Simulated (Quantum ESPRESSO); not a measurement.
# Simulated XPS, UPS and emission spectra of Na3AsBr6, part 10 of 11

Wanted: projected DOS of Na3AsBr6, weighted into photoemission and X-ray emission spectra, at several levels of theory.

Quantum ESPRESSO 7.5; DFT, PBE, plane waves, ultrasoft GBRV pseudopotentials, scalar-relativistic (the session's first sound run).

So far. Step 6 (With spin–orbit coupling: self-consistent run): The run ends at a pressure of -0.06 GPa, with forces up to 0.0052 eV/Å. Step 10 (With LDA: self-consistent run): At this level the gap is 2.37 eV on the k-mesh of the self-consistent run, which can miss the band edges.

## (12) Projected DOS and spectra

Level of this step: DFT, LDA, plane waves, ultrasoft GBRV pseudopotentials, scalar-relativistic (Quantum ESPRESSO).

projwfc.x splits the states by atom and shell, which the spectra need, since each shell has its own cross section.

File projwfc.in:

```
&projwfc
  prefix = 'pes'
  outdir = './tmp'
  filpdos = 'pes'
  ngauss = 0
  degauss = 0.00735
  DeltaE = 0.05
  Emin = -27.59
  Emax = 14.41
/
```

Started as:

```sh
$ OMP_NUM_THREADS=1 mpirun -n 4 projwfc.x -nk 4 -in projwfc.in > projwfc.out
```

The program printed:

```text
[banner, memory and clock lines left out]
Program PROJWFC v.7.5 starts

          URL

     ./tmp/pes.save/

     IMPORTANT: XC functional enforced from input :
     Exchange-correlation= PZ
                           (   1   1   0   0   0   0   0)
     Any further DFT definition will be discarded
     Please, verify this is what you really want

     G-vector sticks info

     Gaussian broadening (read from input): ngauss,degauss=   0    0.007350

     Calling projwave ....

  Problem Sizes
  natomwfc =           43
  nbnd     =           61
  nkstot   =           16
  npwx     =         9684
  nkb      =          165

     Atomic states used for projection
     (read from pseudopotential files):

     state #   1: atom   1 (Br ), wfc  1 (l=0 m= 1)
     state #   2: atom   1 (Br ), wfc  2 (l=1 m= 1)
     state #   3: atom   1 (Br ), wfc  2 (l=1 m= 2)
     state #   4: atom   1 (Br ), wfc  2 (l=1 m= 3)
     state #   5: atom   2 (Br ), wfc  1 (l=0 m= 1)
     state #   6: atom   2 (Br ), wfc  2 (l=1 m= 1)
     state #   7: atom   2 (Br ), wfc  2 (l=1 m= 2)
     state #   8: atom   2 (Br ), wfc  2 (l=1 m= 3)
     state #   9: atom   3 (Br ), wfc  1 (l=0 m= 1)
     state #  10: atom   3 (Br ), wfc  2 (l=1 m= 1)
     state #  11: atom   3 (Br ), wfc  2 (l=1 m= 2)
     state #  12: atom   3 (Br ), wfc  2 (l=1 m= 3)
     state #  13: atom   4 (Br ), wfc  1 (l=0 m= 1)
     state #  14: atom   4 (Br ), wfc  2 (l=1 m= 1)
     state #  15: atom   4 (Br ), wfc  2 (l=1 m= 2)
     state #  16: atom   4 (Br ), wfc  2 (l=1 m= 3)
     state #  17: atom   5 (Br ), wfc  1 (l=0 m= 1)
     state #  18: atom   5 (Br ), wfc  2 (l=1 m= 1)
     state #  19: atom   5 (Br ), wfc  2 (l=1 m= 2)
     state #  20: atom   5 (Br ), wfc  2 (l=1 m= 3)
     state #  21: atom   6 (Br ), wfc  1 (l=0 m= 1)
     state #  22: atom   6 (Br ), wfc  2 (l=1 m= 1)
     state #  23: atom   6 (Br ), wfc  2 (l=1 m= 2)
     state #  24: atom   6 (Br ), wfc  2 (l=1 m= 3)
     state #  25: atom   7 (As ), wfc  1 (l=0 m= 1)
     state #  26: atom   7 (As ), wfc  2 (l=1 m= 1)
     state #  27: atom   7 (As ), wfc  2 (l=1 m= 2)
     state #  28: atom   7 (As ), wfc  2 (l=1 m= 3)
     state #  29: atom   8 (Na ), wfc  1 (l=0 m= 1)
     state #  30: atom   8 (Na ), wfc  2 (l=1 m= 1)
     state #  31: atom   8 (Na ), wfc  2 (l=1 m= 2)
     state #  32: atom   8 (Na ), wfc  2 (l=1 m= 3)
     state #  33: atom   8 (Na ), wfc  3 (l=0 m= 1)
     state #  34: atom   9 (Na ), wfc  1 (l=0 m= 1)
     state #  35: atom   9 (Na ), wfc  2 (l=1 m= 1)
     state #  36: atom   9 (Na ), wfc  2 (l=1 m= 2)
     state #  37: atom   9 (Na ), wfc  2 (l=1 m= 3)
     state #  38: atom   9 (Na ), wfc  3 (l=0 m= 1)
     state #  39: atom  10 (Na ), wfc  1 (l=0 m= 1)
     state #  40: atom  10 (Na ), wfc  2 (l=1 m= 1)
     state #  41: atom  10 (Na ), wfc  2 (l=1 m= 2)
     state #  42: atom  10 (Na ), wfc  2 (l=1 m= 3)
     state #  43: atom  10 (Na ), wfc  3 (l=0 m= 1)

 k =   0.0000000000  0.0000000000  0.0000000000
==== e(   1) =   -50.34319 eV ====
     psi = 0.499*[#  34]+0.499*[#  39]+0.002*[#  33]
    |psi|^2 = 1.000
==== e(   2) =   -50.34319 eV ====
     psi = 0.500*[#  34]+0.500*[#  39]
    |psi|^2 = 1.000
==== e(   3) =   -48.92354 eV ====
     psi = 0.995*[#  29]
    |psi|^2 = 1.000
==== e(   4) =   -22.81397 eV ====
     psi = 0.167*[#  35]+0.167*[#  36]+0.167*[#  37]+0.167*[#  40]+0.167*[#  41]
          +0.167*[#  42]
    |psi|^2 = 1.000
==== e(   5) =   -22.81397 eV ====
     psi = 0.167*[#  35]+0.167*[#  36]+0.167*[#  37]+0.167*[#  40]+0.167*[#  41]
          +0.167*[#  42]
    |psi|^2 = 1.000
==== e(   6) =   -22.81397 eV ====
     psi = 0.167*[#  35]+0.167*[#  36]+0.167*[#  37]+0.167*[#  40]+0.167*[#  41]
          +0.167*[#  42]
    |psi|^2 = 1.000
==== e(   7) =   -22.81387 eV ====
     psi = 0.167*[#  35]+0.167*[#  36]+0.167*[#  37]+0.167*[#  40]+0.167*[#  41]
          +0.167*[#  42]
    |psi|^2 = 1.000
==== e(   8) =   -22.81387 eV ====
     psi = 0.167*[#  35]+0.167*[#  36]+0.167*[#  37]+0.167*[#  40]+0.167*[#  41]
          +0.167*[#  42]
    |psi|^2 = 1.000
==== e(   9) =   -22.81387 eV ====
     psi = 0.167*[#  35]+0.167*[#  36]+0.167*[#  37]+0.167*[#  40]+0.167*[#  41]
          +0.167*[#  42]
    |psi|^2 = 1.000
==== e(  10) =   -21.43835 eV ====
     psi = 0.333*[#  30]+0.333*[#  31]+0.333*[#  32]
    |psi|^2 = 1.000
==== e(  11) =   -21.43835 eV ====
     psi = 0.333*[#  30]+0.333*[#  31]+0.333*[#  32]
    |psi|^2 = 1.000
==== e(  12) =   -21.43835 eV ====
     psi = 0.333*[#  30]+0.333*[#  31]+0.333*[#  32]
    |psi|^2 = 1.000
==== e(  13) =   -13.33407 eV ====
     psi = 0.152*[#  25]+0.116*[#   1]+0.116*[#   5]+0.116*[#   9]+0.116*[#  13]
          +0.116*[#  17]+0.116*[#  21]+0.063*[#  33]+0.033*[#  38]+0.033*[#  43]
          +0.004*[#   2]+0.004*[#   8]+0.004*[#  12]+0.004*[#  15]+0.004*[#  18]
          +0.004*[#  23]
    |psi|^2 = 1.000
==== e(  14) =   -12.50624 eV ====
     psi = 0.156*[#   1]+0.156*[#   5]+0.156*[#   9]+0.156*[#  13]+0.156*[#  17]
          +0.156*[#  21]+0.020*[#  26]+0.020*[#  27]+0.020*[#  28]
    |psi|^2 = 0.999
==== e(  15) =   -12.50624 eV ====
     psi = 0.156*[#   1]+0.156*[#   5]+0.156*[#   9]+0.156*[#  13]+0.156*[#  17]
          +0.156*[#  21]+0.020*[#  26]+0.020*[#  27]+0.020*[#  28]
    |psi|^2 = 0.999
==== e(  16) =   -12.50624 eV ====
     psi = 0.156*[#   1]+0.156*[#   5]+0.156*[#   9]+0.156*[#  13]+0.156*[#  17]
          +0.156*[#  21]+0.020*[#  26]+0.020*[#  27]+0.020*[#  28]
    |psi|^2 = 0.999
[...]
psi = 0.166*[#   1]+0.166*[#   5]+0.166*[#   9]+0.166*[#  13]+0.166*[#  17]
          +0.166*[#  21]
[...]
psi = 0.166*[#   1]+0.166*[#   5]+0.166*[#   9]+0.166*[#  13]+0.166*[#  17]
          +0.166*[#  21]
[...]
psi = 0.657*[#  25]+0.027*[#   2]+0.027*[#   8]+0.027*[#  12]+0.027*[#  15]
          +0.027*[#  18]+0.027*[#  23]+0.026*[#   1]+0.026*[#   5]+0.026*[#   9]
          +0.026*[#  13]+0.026*[#  17]+0.026*[#  21]+0.018*[#  33]+0.002*[#  38]
          +0.002*[#  43]
[...]
psi = 0.103*[#  26]+0.103*[#  27]+0.103*[#  28]+0.085*[#   2]+0.085*[#   8]
          +0.085*[#  12]+0.085*[#  15]+0.085*[#  18]+0.085*[#  23]+0.013*[#   3]
          +0.013*[#   4]+0.013*[#   6]+0.013*[#   7]+0.013*[#  10]+0.013*[#  11]
          +0.013*[#  14]+0.013*[#  16]+0.013*[#  19]+0.013*[#  20]+0.013*[#  22]
          +0.013*[#  24]+0.004*[#   1]+0.004*[#   5]+0.004*[#   9]+0.004*[#  13]
          +0.004*[#  17]+0.004*[#  21]
[...]
psi = 0.103*[#  26]+0.103*[#  27]+0.103*[#  28]+0.085*[#   2]+0.085*[#   8]
          +0.085*[#  12]+0.085*[#  15]+0.085*[#  18]+0.085*[#  23]+0.013*[#   3]
[...]
psi = 0.499*[#  34]+0.499*[#  39]
[...]
psi = 0.500*[#  34]+0.500*[#  39]
[...]
psi = 0.996*[#  29]
[...]
psi = 0.333*[#  30]+0.333*[#  31]+0.333*[#  32]
[...]
+0.005*[#  38]+0.005*[#  43]+0.002*[#  25]
[...]
+0.156*[#  21]+0.020*[#  26]+0.020*[#  27]+0.020*[#  28]
[...]
+0.156*[#  21]+0.020*[#  26]+0.020*[#  27]+0.020*[#  28]
[...]
+0.009*[#  15]+0.009*[#  18]+0.009*[#  23]
[...]
+0.009*[#  15]+0.009*[#  18]+0.009*[#  23]
[...]
+0.003*[#  13]+0.003*[#  17]+0.003*[#  21]
[...]
+0.015*[#  15]+0.015*[#  18]+0.015*[#  23]
[...]
+0.015*[#  15]+0.015*[#  18]+0.015*[#  23]
[...]
+0.010*[#  15]+0.010*[#  18]+0.010*[#  23]
[...]
+0.010*[#  15]+0.010*[#  18]+0.010*[#  23]
[...]
+0.002*[#  18]+0.002*[#  23]+0.002*[#  25]
[...]
+0.005*[#  19]+0.005*[#  20]+0.005*[#  22]+0.005*[#  24]
[...]
k =  -0.3535533906 -0.3535533906  0.3535533906
[...]
psi = 0.500*[#  34]+0.500*[#  39]
[...]
psi = 0.500*[#  34]+0.500*[#  39]
[...]
psi = 0.996*[#  29]
[...]
+0.045*[#  15]+0.045*[#  18]+0.045*[#  23]
[...]
psi = 0.002*[#  38]+0.002*[#  43]
[...]
psi = 0.002*[#  25]
[...]
psi = 0.004*[#  38]+0.004*[#  43]
[...]
k =   0.2357022604  0.0000000000 -0.0000000000
[...]
psi = 0.500*[#  34]+0.500*[#  39]
[...]
psi = 0.996*[#  29]
[...]
psi = 0.003*[#  38]+0.003*[#  43]
[...]
psi = 0.022*[#  38]+0.022*[#  43]
[...]
k =   0.3535533906  0.1178511302 -0.1178511302
[...]
psi = 0.499*[#  34]+0.499*[#  39]
[...]
psi = 0.500*[#  34]+0.500*[#  39]
[...]
psi = 0.996*[#  29]
[...]
psi = 0.007*[#  38]+0.007*[#  43]
[...]
psi = 0.001*[#  38]+0.001*[#  43]
[...]
psi = 0.007*[#  33]+0.002*[#  26]+0.002*[#  27]+0.002*[#  28]
[...]
psi = 0.008*[#  33]+0.001*[#  25]
[...]
k =  -0.2357022604 -0.4714045208  0.4714045208
[...]
psi = 0.500*[#  34]+0.500*[#  39]
[...]
psi = 0.500*[#  34]+0.500*[#  39]
[...]
psi = 0.997*[#  29]
[...]
psi = 0.333*[#  30]+0.333*[#  31]+0.333*[#  32]
[...]
psi = 0.333*[#  30]+0.333*[#  31]+0.333*[#  32]
[...]
+0.010*[#  15]+0.010*[#  18]+0.010*[#  23]
[...]
+0.075*[#  22]+0.075*[#  24]+0.016*[#   2]+0.016*[#
[... cut ...]
[...]
+0.006*[#  19]+0.006*[#  20]+0.006*[#  22]+0.006*[#  24]
[...]
psi = 0.027*[#  38]+0.027*[#  43]
[...]
psi = 0.010*[#  38]+0.010*[#  43]
[...]
+0.006*[#  13]+0.006*[#  17]+0.006*[#  21]+0.005*[#  25]
[...]
+0.001*[#  12]+0.001*[#  15]+0.001*[#  18]+0.001*[#  23]
[...]
+0.001*[#  12]+0.001*[#  15]+0.001*[#  18]+0.001*[#  23]
[...]
psi = 0.002*[#  38]+0.002*[#  43]+0.001*[#  33]
[...]
+0.001*[#  15]+0.001*[#  18]+0.001*[#  23]
[...]
k =  -0.1178511302 -0.5892556510  0.5892556510
[...]
psi = 0.500*[#  34]+0.500*[#  39]
[...]
psi = 0.500*[#  34]+0.500*[#  39]
[...]
psi = 0.997*[#  29]
[...]
psi = 0.333*[#  30]+0.333*[#  31]+0.333*[#  32]
[...]
psi = 0.333*[#  30]+0.333*[#  31]+0.333*[#  32]
[...]
psi = 0.333*[#  30]+0.333*[#  31]+0.333*[#  32]
[...]
+0.004*[#  43]
[...]
+0.006*[#  38]+0.006*[#  43]
[...]
+0.009*[#  43]
[...]
+0.156*[#  21]+0.020*[#  26]+0.020*[#  27]+0.020*[#  28]
[...]
+0.166*[#  21]
[...]
+0.024*[#  15]+0.024*[#  18]+0.024*[#  23]+0.002*[#  33]
[...]
+0.003*[#  13]+0.003*[#  17]+0.003*[#  21]
[...]
+0.005*[#  17]+0.005*[#  21]
[...]
+0.005*[#  17]+0.005*[#  21]
[...]
+0.002*[#  43]+0.001*[#  29]
[...]
+0.001*[#  13]+0.001*[#  17]+0.001*[#  21]
[...]
+0.001*[#  28]
[...]
+0.004*[#  33]
[...]
+0.051*[#  20]+0.051*[#  22]+0.051*[#  24]
[...]
+0.048*[#  20]+0.048*[#  22]+0.048*[#  24]
[...]
+0.003*[#  25]
[...]
+0.020*[#  15]+0.020*[#  18]+0.020*[#  23]
[...]
+0.003*[#  28]
[...]
+0.001*[#  27]+0.001*[#  28]
[...]
+0.002*[#  28]
[...]
+0.006*[#  15]+0.006*[#  18]+0.006*[#  23]
[...]
+0.083*[#  22]+0.083*[#  24]
[...]
+0.001*[#  38]+0.001*[#  43]
[...]
psi = 0.177*[#  26]+0.177*[#  27]+0.177*[#  28]+0.049*[#  33]+0.046*[#   2]
[...]
psi = 0.182*[#  26]+0.182*[#  27]+0.182*[#  28]+0.055*[#   2]+0.055*[#   8]
[...]
+0.003*[#  22]+0.003*[#  24]
[...]
psi = 0.178*[#  26]+0.178*[#  27]+0.178*[#  28]+0.055*[#   2]+0.055*[#   8]
[...]
psi = 0.338*[#  38]+0.338*[#  43]+0.045*[#  33]+0.011*[#   3]+0.011*[#   4]
[...]
+0.002*[#   8]+0.002*[#  12]+0.002*[#  15]+0.002*[#  18]+0.002*[#  23]

    |psi|^2 = 0.918
==== e(  42) =     5.44347 eV ====
     psi = 0.415*[#  38]+0.415*[#  43]+0.009*[#   3]+0.009*[#   4]+0.009*[#   6]
          +0.009*[#   7]+0.009*[#  10]+0.009*[#  11]+0.009*[#  14]+0.009*[#  16]
          +0.009*[#  19]+0.009*[#  20]+0.009*[#  22]+0.009*[#  24]
    |psi|^2 = 0.938
==== e(  43) =     6.33749 eV ====
     psi = 0.182*[#  33]+0.046*[#  38]+0.046*[#  43]+0.004*[#   2]+0.004*[#   8]
          +0.004*[#  12]+0.004*[#  15]+0.004*[#  18]+0.004*[#  23]+0.004*[#  26]
          +0.004*[#  27]+0.004*[#  28]+0.003*[#   1]+0.003*[#   5]+0.003*[#   9]
          +0.003*[#  13]+0.003*[#  17]+0.003*[#  21]+0.002*[#   3]+0.002*[#   4]
          +0.002*[#   6]+0.002*[#   7]+0.002*[#  10]+0.002*[#  11]+0.002*[#  14]
          +0.002*[#  16]+0.002*[#  19]+0.002*[#  20]+0.002*[#  22]+0.002*[#  24]

    |psi|^2 = 0.351
==== e(  44) =     7.09710 eV ====
     psi = 0.042*[#  33]+0.002*[#  38]+0.002*[#  43]+0.001*[#   2]+0.001*[#   8]
          +0.001*[#  12]+0.001*[#  15]+0.001*[#  18]+0.001*[#  23]
    |psi|^2 = 0.066
==== e(  45) =     7.35507 eV ====
     psi = 0.002*[#  26]+0.002*[#  27]+0.002*[#  28]
    |psi|^2 = 0.017
==== e(  46) =     7.65119 eV ====
     psi = 0.010*[#  38]+0.010*[#  43]+0.008*[#  33]
    |psi|^2 = 0.034
==== e(  47) =     7.84606 eV ====
     psi = 0.001*[#  33]
    |psi|^2 = 0.009
==== e(  48) =     8.21834 eV ====

    |psi|^2 = 0.008
==== e(  49) =     8.27789 eV ====
     psi = 0.353*[#  33]+0.013*[#   2]+0.013*[#   8]+0.013*[#  12]+0.013*[#  15]
          +0.013*[#  18]+0.013*[#  23]+0.007*[#  26]+0.007*[#  27]+0.007*[#  28]
          +0.005*[#   1]+0.005*[#   5]+0.005*[#   9]+0.005*[#  13]+
```

Wall time 1.9 s (4 MPI ranks of AMD EPYC 9B45 (Zen 5), shared host).

Numbers from this step:

```
gap from the DOS mesh                          : 2.377 eV
share of occupied states in no projected shell : 0.0038 of the occupied states in the window
```

The DOS has structure finer than the step of the table below, so its rows give means over 1 eV, whole bins alone (the curve runs from -25.4 to 9.74 eV). Peaks (eV: height): total -23.6: 63.6, -22.2: 30.3, -13.3: 28.7, -0.7: 24.3; Br 4p -3.5: 9.87, -1.9: 13.8, -0.7: 23.9, 3.5: 3.58; As 4p -13.3: 1.6, -3.5: 5.42, 3.5: 5.22; As 4s -14.0: 1.51, -9.5: 5.58, -0.1: 0.817; Br 4s -14.0: 6.73, -13.3: 26.4.

* holds the states left over by the projection beside any projected weight of its own. DOS against E, zero at the valence-band maximum; means over each step; 7 of 8 lines; values in states/eV/cell:

| E (eV) | total | Br 4p | As 4p | As 4s | Br 4s | Na 3s | Na 3p* |
| --- | --- | --- | --- | --- | --- | --- | --- |
| -24 | 8.66 | 5.5e-4 | 4.9e-5 | 0 | 0 | 4.1e-4 | 0 |
| -23 | 3.34 | 2.1e-4 | 1.9e-5 | 0 | 0 | 1.6e-4 | 0 |
| -22 | 6.00 | 0.00875 | 1.1e-4 | 2.3e-5 | 0.00322 | 4.8e-4 | 0 |
| -21 | 0 | 0 | 0 | 0 | 0 | 0 | 0 |
| -20 | 0 | 0 | 0 | 0 | 0 | 0 | 0 |
| -19 | 0 | 0 | 0 | 0 | 0 | 0 | 0 |
| -18 | 0 | 0 | 0 | 0 | 0 | 0 | 0 |
| -17 | 0 | 0 | 0 | 0 | 0 | 0 | 0 |
| -16 | 0 | 0 | 0 | 0 | 0 | 0 | 0 |
| -15 | 0 | 0 | 0 | 0 | 0 | 0 | 0 |
| -14 | 2.08 | 0.0574 | 0.00419 | 0.342 | 1.60 | 0.0795 | 4.2e-4 |
| -13 | 9.92 | 0.0132 | 0.348 | 0.00198 | 9.37 | 0.177 | 0.00306 |
| -12 | 0 | 0 | 0 | 0 | 0 | 0 | 0 |
| -11 | 0 | 0 | 0 | 0 | 0 | 0 | 0 |
| -10 | 1.04 | 0.155 | 8.0e-5 | 0.679 | 0.202 | 0.00631 | 0.00200 |
| -9 | 0.954 | 0.140 | 5.5e-5 | 0.620 | 0.189 | 0.00397 | 0.00142 |
| -8 | 0 | 0 | 0 | 0 | 0 | 0 | 0 |
| -7 | 0 | 0 | 0 | 0 | 0 | 0 | 0 |
| -6 | 0 | 0 | 0 | 0 | 0 | 0 | 0 |
| -5 | 0 | 0 | 0 | 0 | 0 | 0 | 0 |
| -4 | 3.64 | 2.32 | 1.17 | 8.9e-4 | 0.0775 | 0.0713 | 0.0125 |
| -3 | 2.35 | 1.46 | 0.810 | 2.0e-4 | 0.0703 | 0.00236 | 0.0109 |
| -2 | 7.86 | 7.36 | 0.0256 | 0.00959 | 0.0325 | 0.356 | 0.0726 |
| -1 | 15.2 | 14.9 | 0.0590 | 0.0496 | 0.0278 | 0.135 | 0.124 |
| 0 | 6.90 | 6.54 | 0.0163 | 0.276 | 0.00430 | 0.0266 | 0.0439 |
| 1 | 0 | 0 | 0 | 0 | 0 | 0 | 0 |
| 2 | 0.0812 | 0.0159 | 0.0428 | 8.4e-5 | 0.00606 | 0.0135 | 0.00289 |
| 3 | 3.98 | 1.20 | 2.01 | 0.00310 | 0.178 | 0.396 | 0.196 |
| 4 | 4.55 | 1.02 | 1.17 | 0.00116 | 0.124 | 1.97 | 0.259 |
| 5 | 1.52 | 0.169 | 0.00881 | 6.2e-5 | 0.0259 | 1.15 | 0.171 |
| 6 | 3.25 | 0.0731 | 0.0133 | 8.4e-4 | 0.0205 | 0.355 | 2.78 |
| 7 | 8.36 | 0.0725 | 0.0216 | 5.9e-4 | 0.00836 | 0.162 | 8.10 |
| 8 | 7.92 | 0.260 | 0.0985 | 0.00703 | 0.0491 | 0.844 | 6.66 |
| 9 | 9.04 | 0.0915 | 0.0524 | 0.00174 | 0.00432 | 0.0949 | 8.80 |

The two runs compared:

| quantity | this run | base run | difference |
| --- | --- | --- | --- |
| gap from the DOS mesh (eV) | 2.377 | 2.483 | -0.106 |

One result that differs is the gap from the DOS mesh, 2.38 eV against 2.48 eV.

(Continued in part 11 of 11.)

[Logs are printed without paths, hosts, clocks, repeated set-up lines and the standing remarks that a program may print on its own settings, such as how far it seeks lower states.]

[Hosts, paths, dates, database ids (printed as entryN), source tags and the programs' standing remarks are cut or masked in the printed files.]

[Maps of the electrostatic potential energy from the unnamed code leave out the sawtooth potential of an applied field or a dipole correction, so their vacuum need not be flat; work functions include it.]

[Peak lists hold at most the 14 tallest peaks of each spectrum; further lines can be left out.]
